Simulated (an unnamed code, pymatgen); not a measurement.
**Powder indexing, worked**

The list is the powder pattern of one crystalline phase, taken with Co Kα (mean) X-rays, λ = 1.79026 Å. It contains Sn, Ti and Sc. Its calculated density is 5.52 g/cm³.

Calculated pattern (pymatgen): kinematic powder X-ray diffraction, neutral independent atoms without anomalous dispersion, Lorentz-polarisation factor of an unpolarised beam without monochromator, isotropic B of 0.82 Å² (Sn), 1.11 Å² (Ti) and 1.31 Å² (Sc). The library's third form-factor coefficient of Sn was corrected from 2.118 to 2.78. Listed are the 25 strongest lines between 5° and 100°.

| 2θ (°) | d (Å) | I |
| --- | --- | --- |
| 21.290 | 4.8459 | 45.7 |
| 21.846 | 4.7239 | 17.9 |
| 30.690 | 3.3826 | 1.6 |
| 37.319 | 2.7978 | 40.3 |
| 43.362 | 2.4229 | 2.0 |
| 43.659 | 2.4072 | 100.0 |
| 44.541 | 2.3620 | 25.8 |
| 49.064 | 2.1559 | 29.8 |
| 49.871 | 2.1232 | 9.2 |
| 58.514 | 1.8316 | 5.6 |
| 59.468 | 1.8048 | 19.5 |
| 63.910 | 1.6913 | 0.8 |
| 67.306 | 1.6153 | 6.6 |
| 69.287 | 1.5746 | 0.8 |
| 71.700 | 1.5284 | 20.1 |
| 76.406 | 1.4474 | 4.8 |
| 79.567 | 1.3989 | 11.7 |
| 81.434 | 1.3722 | 13.7 |
| 83.521 | 1.3440 | 1.9 |
| 83.727 | 1.3413 | 2.8 |
| 84.344 | 1.3333 | 6.8 |
| 85.370 | 1.3203 | 5.1 |
| 96.095 | 1.2036 | 15.0 |
| 98.569 | 1.1810 | 2.4 |
| 99.422 | 1.1735 | 3.7 |

**Task.** Index the lines, give the cell and say what the absences tell of the space group.

A cell with hexagonal axes accounts for every line: 1/d² = 4(h² + hk + k²)/(3a²) + l²/c². Least squares over the listed lines gives 4/(3a²) = 0.042585 and 1/c² = 0.044812 Å⁻².

```
2θ (°)  1/d² obs  hkl  1/d² calc
21.290   0.04259  100    0.04259
21.846   0.04481  001    0.04481
30.690   0.08740  101    0.08740
37.319   0.12775  110    0.12776
43.362   0.17034  200    0.17034
43.659   0.17257  111    0.17257
44.541   0.17925  002    0.17925
49.064   0.21515  201    0.21515
49.871   0.22183  102    0.22183
58.514   0.29810  210    0.29810
59.468   0.30701  112    0.30701
63.910   0.34959  202    0.34959
67.306   0.38327  300    0.38327
69.287   0.40331  003    0.40331
```

(The table shows the first 14 lines; the rest index alike.) Cell: a = 5.5955 Å, c = 4.7239 Å; volume 128.1 Å³.

In the true structure no condition holds for general hkl: the lattice is primitive. The space group sets no further condition on zones or rows. Absences alone leave P3, P-3, P312, P321, P3m1, P31m, P-31m, P-3m1, P6, P-6, P6/m, P622, P6mm, P-6m2, P-62m and P6/mmm; intensities must choose among them.

The cell's mass is ρV/1.6605 = 426 u, which 1 × ScTi3Sn2 (425.98 u each) matches.

Structure used (ScTi3Sn2, P6/mmm (no. 191)):

```csv
site,atom,x,y,z
2c,Sn,2/3,1/3,0
3g,Ti,0,1/2,1/2
1a,Sc,0,0,0
```

The structure is made up (other elements in a known structure type) and was relaxed with DFT (PBE) in that symmetry; it need not be stable.

Measured cost of the runs behind these results (ScTi3Sn2), all on 4 threads of Arm Neoverse V2, shared host:

| program | run | level | atoms | k-mesh | cutoff | wall time |
| --- | --- | --- | --- | --- | --- | --- |
| pymatgen | X-ray powder pattern | – | – | – | – | 1.2 s |
| unnamed code | cell relaxation | PBE | 6 | 5×5×7 | 420 eV | 17 s |

[Logs are printed without paths, hosts, clocks, repeated set-up lines and the standing remarks that a program may print on its own settings, such as how far it seeks lower states.]

[A formula made up here can match a known compound.]
